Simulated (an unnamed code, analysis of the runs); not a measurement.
# Scatterers in a linear Sb chain, part 2 of 3

Aim: how strongly do single defects scatter electrons in this chain?

unnamed code; DFT PBE, plane waves, PAW; relaxation of a chain's period (the session's first sound run).

So far, conductance of the junction (G₀): step 5 (transmission between the leads, 14 atoms, spin collinear …) 5.8e-5.

## Step 6: Landauer integrals, 14 atoms

This step: Landauer integrals over the computed T(E), interpolated linearly between its energies (analysis of the runs above).

Conductance and thermopower are moments of T(E) over the thermal window; sliding the window along E stands for a gate that leaves T(E) rigid.

This step gave:

```yaml
conductance_at_300_k_interpolated_from_t_e: 5.76e-5 G₀
thermopower_at_300_k: -16.72 μV/K
lorenz_number_over_l0: 0.9984
spin_polarisation_of_the_transmission: -0.9079 %
```

T(E) held rigid; rough near sharp steps of T(E). The conductance at 300 K by shift of the leads' level:

shift of the leads' level (eV), conductance at 300 K (G₀) and a bar:
```
    -1.40    0.00000 
    -1.25    0.00000 
    -1.10    0.00000 
    -0.95    0.00000 
    -0.80    0.00001 #
    -0.65    0.00001 ##
    -0.55    0.00001 ##
    -0.40    0.00002 ####
    -0.25    0.00003 ######
    -0.10    0.00005 ##########
     0.05    0.00006 ##############
     0.20    0.00008 #################
     0.35    0.00007 ################
     0.50    0.00009 ###################
     0.65    0.00009 ####################
     0.80    0.00010 #####################
     0.90    0.00010 #####################
     1.05    0.00010 ######################
     1.20    0.00011 #######################
     1.35    0.00011 #######################
     1.50    0.00011 #######################
     1.65    0.00014 ##############################
```

T(E) held rigid; rough near sharp steps of T(E). The thermopower at 300 K by shift of the leads' level:

```
shift of the leads' level (eV)  thermopower at 300 K (μV/K)
                         -1.65                        -67.1
                         -1.55                        -10.1
                         -1.40                        -11.0
                         -1.30                        -15.1
                         -1.20                        -18.1
                         -1.10                        -20.3
                         -0.95                        -22.6
                         -0.85                        -23.7
                         -0.75                        -24.4
                         -0.65                        -24.6
                         -0.50                        -23.9
                         -0.40                        -22.9
                         -0.30                        -21.7
                         -0.15                        -19.4
                         -0.05                        -17.6
                          0.05                        -16.0
                          0.15                        -9.20
                          0.30                         1.19
                          0.40                        -9.68
                          0.50                        -5.99
                          0.65                       -0.197
                          0.75                        -1.39
                          0.85                        -1.81
                          0.95                        -1.84
                          1.10                        -1.58
                          1.20                        -1.09
                          1.30                       -0.361
                          1.40                       0.0972
                          1.55                        -7.10
                          1.65                        -39.6
```

The two levels move by half the bias each and T(E) is held rigid. Table of current from the zero-bias T(E) by bias:

```csv
bias (V),current from the zero-bias T(E) (μA)
0.000,0
0.100,4.5e-4
0.200,9.0e-4
0.300,0.00136
0.400,0.00181
0.500,0.00224
0.600,0.00263
0.700,0.00301
0.800,0.00339
0.900,0.00378
1.000,0.00417
1.100,0.00458
1.200,0.00498
1.300,0.00538
1.400,0.00578
1.500,0.00618
1.600,0.00657
1.700,0.00697
1.800,0.00736
1.900,0.00776
2.000,0.00817
```

By hand, Mott's formula: S = −(π²k²T/3e) d ln T/dE, and π²k²T/3e = 7.33 μV/K × eV at 300 K. The computed T is 9.6e-5 at -0.075 eV and 1.3e-4 at +0.065 eV (both spins added), so d ln T/dE ≈ 2.30 per eV and S ≈ -16.8 μV/K, against -16.7 from the integrals.

The thermopower is -16.7 μV/K. The Lorenz ratio is 1.00, where the Wiedemann-Franz law gives 1. Moving the level by up to 0.1 eV either way gives -18 to -15 μV/K.

## Step 7: Relaxing the junction, 12 atoms, spin collinear, defect one Sb replaced by Mn

This step: DFT PBE, plane waves, PAW; relaxation of a junction in a chain, ends held (unnamed code).

System of this step: linear Sb chain, one Sb replaced by Mn. The cell holds 12 atoms: 11 Sb and 1 Mn. Its edges and angles: a = 7.500 Å, b = 7.500 Å, c = 32.831 Å, α = 90.0°, β = 90.0°, γ = 90.0°. Regions: held atoms, 7 atoms (7 Sb); free atoms, 5 atoms (4 Sb and 1 Mn). Vacuum lies along a and b. The structure's axis is c.

5 atoms at the defect are free to relax, while 7 stay where the perfect chain has them, so that the ends still repeat as a lead.

Input file input.yaml:

```yaml
crystal:
  lattice:
    - [7.5, 0.0, 0.0]
    - [0.0, 7.5, 0.0]
    - [0.0, 0.0, 32.8310313635]
  atoms:
    - { symbol: Sb, position: [0.5, 0.5, 0.0] }
    - { symbol: Sb, position: [0.5, 0.5, 0.083333333] }
    - { symbol: Sb, position: [0.5, 0.5, 0.166666667] }
    - { symbol: Sb, position: [0.5, 0.5, 0.25] }
    - { symbol: Sb, position: [0.5, 0.5, 0.333333333] }
    - { symbol: Sb, position: [0.5, 0.5, 0.416666667] }
    - { symbol: Mn, position: [0.5, 0.5, 0.5], spin: 4.0 }
    - { symbol: Sb, position: [0.5, 0.5, 0.583333333] }
    - { symbol: Sb, position: [0.5, 0.5, 0.666666667] }
    - { symbol: Sb, position: [0.5, 0.5, 0.75] }
    - { symbol: Sb, position: [0.5, 0.5, 0.833333333] }
    - { symbol: Sb, position: [0.5, 0.5, 0.916666667] }
magnetization:
  spin_polarized: true
kpoints:
  mp_grid: { grid: [1, 1, 2] }
scf:
  occupations: { method: fermi_dirac, width: 0.05 }
hamiltonian:
  xc: pbe
relax:
  constraints: [{ sites: [0, 1, 2, 3, 9, 10, 11] }]
  f_tol: 0.03
  max_steps: 40
```

On the command line:

```sh
$ dft run input.yaml --threads 4 --pin off --max-ram 8192MiB --backend cpu --events-out ev --progress --plain --runs-dir out
```

Run time: 76 s. Hardware: 4 threads of Arm Neoverse V1, shared host; peak memory 3.6 GiB.

The steps of the relaxation:

| step | energy less that of the first step (eV) | largest force component (eV/Å) |
| --- | --- | --- |
| 1 | 0.0000 | 0.6270 |
| 2 | -0.1197 | 0.1746 |
| 3 | -0.1293 | 0.0375 |
| 4 | -0.1299 | 0.0016 |

Forces are held to the 16 operations that the run works with; a distortion that breaks them can't arise in this run.

The atoms that moved most (Å):

| atom | dx | dy | dz | length |
| --- | --- | --- | --- | --- |
| Sb5 | 0.000 | 0.000 | 0.191 | 0.191 |
| Sb9 | 0.000 | 0.000 | -0.191 | 0.191 |
| Sb8 | 0.000 | 0.000 | -0.123 | 0.123 |
| Sb6 | 0.000 | 0.000 | 0.123 | 0.123 |

This step gave:

* energy at zero smearing: -75212.9963 eV
* total moment: 3.322 μB
* absolute moment: 7.020 μB

Site moment by atom:

```
atom  site moment (μB)
 Sb1             -0.14
 Sb2              0.09
 Sb3             -0.09
 Sb4              0.01
 Sb5             -0.01
 Sb6             -0.13
 Mn7              3.95
 Sb8             -0.13
 Sb9             -0.01
Sb10              0.01
Sb11             -0.09
Sb12              0.09
```

The largest force component on a free atom ends at 0.002 eV/Å, under the limit of 0.03. Mn ends nearest to Sb at 2.61 Å and Sb at 2.61 Å; its sphere holds +3.95 μB.

## Step 8: Transmission, 12 atoms, spin collinear, defect one Sb replaced by Mn

This step: DFT PBE, plane waves, PAW; transmission of a junction in a chain (unnamed code).

The transmission is computed for this geometry in the same way.

Input file input.yaml:

```yaml
crystal:
  lattice:
    - [7.5, 0.0, 0.0]
    - [0.0, 7.5, 0.0]
    - [0.0, 0.0, 32.8310313635]
  atoms:
    - { symbol: Sb, position: [0.5, 0.5, 0.0] }
    - { symbol: Sb, position: [0.5, 0.5, 0.083333333] }
    - { symbol: Sb, position: [0.5, 0.5, 0.166666667] }
    - { symbol: Sb, position: [0.5, 0.5, 0.25] }
    - { symbol: Sb, position: [0.5, 0.5, 0.3391556917] }
    - { symbol: Sb, position: [0.5, 0.5, 0.4204234969], spin: -0.13 }
    - { symbol: Mn, position: [0.5, 0.5, 0.5], spin: 3.95 }
    - { symbol: Sb, position: [0.5, 0.5, 0.5795765031], spin: -0.13 }
    - { symbol: Sb, position: [0.5, 0.5, 0.6608443083] }
    - { symbol: Sb, position: [0.5, 0.5, 0.75] }
    - { symbol: Sb, position: [0.5, 0.5, 0.833333333] }
    - { symbol: Sb, position: [0.5, 0.5, 0.916666667] }
magnetization:
  spin_polarized: true
kpoints:
  mp_grid: { grid: [1, 1, 4] }
scf:
  occupations: { method: fermi_dirac, width: 0.05 }
hamiltonian:
  xc: pbe
output:
  transmission:
    e_range: [-2, 2]
    de: 0.035
    kmesh: [1, 1]
    reduced_basis: true
    leads: [[11, 0]]
  dos: { projected: true, e_range: [-4, 3] }
  write_potential: true
  write_density: true
  volumetric_format: npy
```

Run time: 1.9 min. Hardware: 4 threads; peak memory 4.2 GiB; 6.7 min of CPU time.

This step gave:

```
energy at zero smearing                                       : -75212.9811 eV
total moment                                                  : 3.550 μB
absolute moment                                               : 6.808 μB
transmission at the energy nearest the Fermi level, spin up   : 0.7686
transmission at the energy nearest the Fermi level, spin down : 1.421
step of the lead's Hamiltonian                                : 196.6 meV
conductance of the junction                                   : 1.097 G₀
```

The transmission by energy, zero at the Fermi level:

```
energy (eV)  spin up  spin down
      -2.00    0.382      0.371
      -1.90    0.410      0.349
      -1.79    0.420      0.328
      -1.69    0.422      0.308
      -1.58    0.420      0.299
      -1.48    0.457       1.28
      -1.37    0.702      0.937
      -1.23     2.09      0.637
      -1.12     1.57      0.435
      -1.02     1.02      0.323
      -0.92    0.839      0.282
      -0.81    0.807      0.270
      -0.70    0.812      0.278
      -0.60    0.798      0.316
      -0.49    0.756      0.427
      -0.39    0.710      0.718
      -0.28    0.684       1.21
      -0.18    0.687       1.53
      -0.07    0.722       1.52
      -0.01    0.769       1.42
       0.07    0.841       1.33
       0.17     1.03       1.27
       0.28     1.35       1.33
       0.38     1.82       1.50
       0.48     2.27       1.72
       0.59     2.51       1.88
       0.69     2.58       1.91
       0.73     2.58       1.89
       0.80     2.56       1.80
       0.91     2.45       1.58
       1.01     2.29       1.38
       1.11     2.13       1.28
       1.22     1.99       1.31
       1.36     1.78       1.65
       1.47     1.59       2.22
       1.57     1.37       2.51
       1.68     1.19       2.03
       1.78     1.09       1.88
       1.89     1.03      0.664
       1.99     1.01      0.703
```

Table of open channels of the lead by energy, zero at the Fermi level:

```csv
energy (eV),spin up,spin down
-2.000,1,1
-1.895,1,1
-1.790,1,1
-1.685,1,3
-1.615,1,3
-1.510,3,3
-1.405,3,3
-1.300,3,3
-1.195,3,3
-1.090,3,3
-0.985,3,3
-0.915,3,3
-0.810,3,3
-0.705,3,3
-0.600,3,3
-0.495,3,3
-0.390,3,3
-0.285,3,3
-0.215,3,3
-0.110,3,3
-0.005,3,3
0.100,3,3
0.205,3,3
0.310,3,3
0.415,3,3
0.485,3,3
0.590,3,3
0.695,3,3
0.800,3,3
0.905,3,3
1.010,3,3
1.115,3,3
1.185,3,3
1.290,3,3
1.395,3,3
1.500,3,3
1.605,3,3
1.710,3,3
1.815,3,3
1.885,3,1
```

Projected DOS an atom over height of the atomic layer and energy from the Fermi level. Layers: Sb Sb Sb Sb Sb Sb Mn Sb Sb Sb Sb Sb (hydrogen named only where alone); broadened by a Gaussian of 0.15 eV, since few k-points sample the long cell.

Ten even steps from '_' (0.10 states/eV) to '@' (8.74 states/eV), each cell a mean:
```
____....____..____....__
______....__**__....____
________..__**__..______
________..__::__..______
________..______..______
..________..__..________
__..__..__..__..__..__..
__..__::__..__..__::__..
..____..__________..____
..__....__..__..__....__
....::..::::__::::..::..
::::::::----__----::::::
::::::......__......::::
________________________
________________________
____________..__________
____________--__________
____________@@__________
____________++__________
________________________
________________________
________________________
```
Columns: height of the atomic layer (Å) from 0 to 30.1 (not evenly spaced); rows upwards: energy from the Fermi level (eV) from -3.98 to 1.47.

Site moment by atom:

```
atom  site moment (μB)
 Sb1             -0.12
 Sb2              0.09
 Sb3             -0.08
 Sb4              0.02
 Sb5              0.00
 Sb6             -0.12
 Mn7              3.95
 Sb8             -0.12
 Sb9              0.00
Sb10              0.02
Sb11             -0.08
Sb12              0.09
```

The conductance is 1.10 G₀, with 3 spin-up and 3 spin-down channels open in the lead. The lead's Hamiltonian steps by 196.6 meV, which the program calls too much for a lead. The largest term of the program's error estimate is 31 %.

## Step 9: Landauer integrals, 12 atoms

This step: Landauer integrals over the computed T(E), interpolated linearly between its energies (analysis of the runs above).

Numbers from this step:

| Property | Result |
| --- | --- |
| conductance at 300 K, interpolated from T(E) | 1.097 G₀ |
| thermopower at 300 K | 1.068 μV/K |
| Lorenz number over L0 | 1.008 |
| spin polarisation of the transmission | -29.29 % |

T(E) held rigid; rough near sharp steps of T(E). Table of conductance at 300 K by shift of the leads' level:

shift of the leads' level (eV), conductance at 300 K (G₀) and a bar from the least value:
```
    -1.65       0.37 
    -1.55       0.46 ##
    -1.45       0.82 #######
    -1.40       0.87 ########
    -1.30       1.12 ############
    -1.20       1.25 ##############
    -1.10       0.92 #########
    -1.05       0.76 ######
    -0.95       0.60 ####
    -0.85       0.55 ###
    -0.75       0.54 ###
    -0.65       0.55 ###
    -0.60       0.56 ###
    -0.50       0.60 ####
    -0.40       0.71 ######
    -0.30       0.91 #########
    -0.20       1.07 ###########
    -0.15       1.11 ############
    -0.05       1.11 ############
     0.05       1.09 ############
     0.15       1.14 ############
     0.20       1.20 #############
     0.30       1.42 #################
     0.40       1.73 ######################
     0.50       2.02 ###########################
     0.60       2.19 #############################
     0.65       2.22 ##############################
     0.75       2.21 ##############################
     0.85       2.10 ############################
     0.95       1.94 #########################
     1.05       1.78 #######################
     1.10       1.72 ######################
     1.20       1.66 #####################
     1.30       1.67 #####################
     1.40       1.79 #######################
     1.45       1.87 ########################
     1.55       1.92 #########################
     1.65       1.70 ######################
```

T(E) held rigid; rough near sharp steps of T(E). Table of thermopower at 300 K by shift of the leads' level:

shift of the leads' level (eV), thermopower at 300 K (μV/K) and a bar from the least value:
```
     -1.6      -17.0 
     -1.4       -9.4 ######
     -1.2        9.5 ######################
     -1.0       18.5 ##############################
     -0.8        0.6 ###############
     -0.6       -2.8 ############
     -0.4      -16.6 
     -0.2       -7.2 ########
      0.0        1.1 ###############
      0.2       -9.5 ######
      0.4      -13.4 ###
      0.6       -3.5 ###########
      0.8        3.7 ##################
      1.0        6.1 ####################
      1.2        1.2 ###############
      1.4       -6.2 #########
      1.6        9.1 ######################
```

The two levels move by half the bias each and T(E) is held rigid. Current from the zero-bias T(E) against bias:

```
bias (V)  current from the zero-bias T(E) (μA)
   0.000                                     0
   0.100                                  8.51
   0.200                                  17.1
   0.300                                  25.7
   0.400                                  34.5
   0.500                                  43.3
   0.600                                  52.3
   0.700                                  61.4
   0.800                                  70.7
   0.900                                  80.3
   1.000                                  90.2
   1.100                                   101
   1.200                                   111
   1.300                                   122
   1.400                                   133
   1.500                                   143
   1.600                                   154
   1.700                                   164
   1.800                                   174
   1.900                                   184
   2.000                                   194
```

The thermopower is 1.07 μV/K. The Lorenz ratio is 1.01, where the Wiedemann-Franz law gives 1. Moving the level by up to 0.1 eV either way gives -3.1 to 1.3 μV/K.

## Step 10: Relaxation of the scattering region, 14 atoms, spin none, defect HH set into the chain

This step: DFT PBE, plane waves, PAW; relaxation of a junction in a chain, ends held (unnamed code).

System of this step: linear Sb chain, HH set into the chain. The cell holds 14 atoms: 12 Sb and 2 H. Its edges and angles: a = 7.500 Å, b = 7.500 Å, c = 34.326 Å, α = 90.0°, β = 90.0°, γ = 90.0°. Regions: held atoms, 7 atoms (7 Sb); free atoms, 7 atoms (5 Sb and 2 H). Vacuum lies along a and b. The structure's axis is c.

Input file input.yaml:

```yaml
crystal:
  lattice:
    - [7.5, 0.0, 0.0]
    - [0.0, 7.5, 0.0]
    - [0.0, 0.0, 34.3256313635]
  atoms:
    - { symbol: Sb, position: [0.5, 0.5, 0.0] }
    - { symbol: Sb, position: [0.5, 0.5, 0.079704849] }
    - { symbol: Sb, position: [0.5, 0.5, 0.159409699] }
    - { symbol: Sb, position: [0.5, 0.5, 0.239114548] }
    - { symbol: Sb, position: [0.5, 0.5, 0.318819398] }
    - { symbol: Sb, position: [0.5, 0.5, 0.398524247] }
    - { symbol: Sb, position: [0.5, 0.5, 0.478229097] }
    - { symbol: Sb, position: [0.5, 0.5, 0.601475753] }
    - { symbol: Sb, position: [0.5, 0.5, 0.681180602] }
    - { symbol: Sb, position: [0.5, 0.5, 0.760885452] }
    - { symbol: Sb, position: [0.5, 0.5, 0.840590301] }
    - { symbol: Sb, position: [0.5, 0.5, 0.920295151] }
    - { symbol: H, position: [0.5, 0.5, 0.525278486] }
    - { symbol: H, position: [0.5, 0.5, 0.550041323] }
kpoints:
  mp_grid: { grid: [1, 1, 2] }
scf:
  occupations: { method: fermi_dirac, width: 0.05 }
hamiltonian:
  xc: pbe
relax:
  constraints: [{ sites: [0, 1, 2, 3, 9, 10, 11] }]
  f_tol: 0.03
  max_steps: 40
```

Wall time 36 s (4 threads); peak memory 2.4 GiB.

Step by step:

```csv
step,energy less that of the first step (eV),largest force component (eV/Å)
1,0.0000,5.0360
2,-0.9088,1.5656
3,-1.1624,1.3109
4,-1.2355,0.4066
5,-1.2503,0.0942
6,-1.2513,0.0135
```

The run keeps the 8 symmetry operations that it works with, so distortions that break them were not tested.

The atoms that moved most (Å):

```csv
atom,dx,dy,dz,length
Sb7,0.000,0.000,-0.427,0.427
Sb8,0.000,0.000,0.339,0.339
Sb6,0.000,0.000,-0.200,0.200
Sb5,0.000,0.000,-0.114,0.114
Sb9,0.000,0.000,0.114,0.114
H13,0.000,0.000,0.072,0.072
```

Numbers from this step:

| Item | Value |
| --- | --- |
| energy at zero smearing | -77830.1247 eV |

The largest force component on a free atom ends at 0.013 eV/Å, under the limit of 0.03. The first H ends nearest to H at 0.77 Å.

(Part 2 of 3 ends here.)

[Logs are printed without paths, hosts, clocks, repeated set-up lines and the standing remarks that a program may print on its own settings, such as how far it seeks lower states.]

[Hosts, paths, dates, database ids (printed as entryN), source tags and the programs' standing remarks are cut or masked in the printed files.]
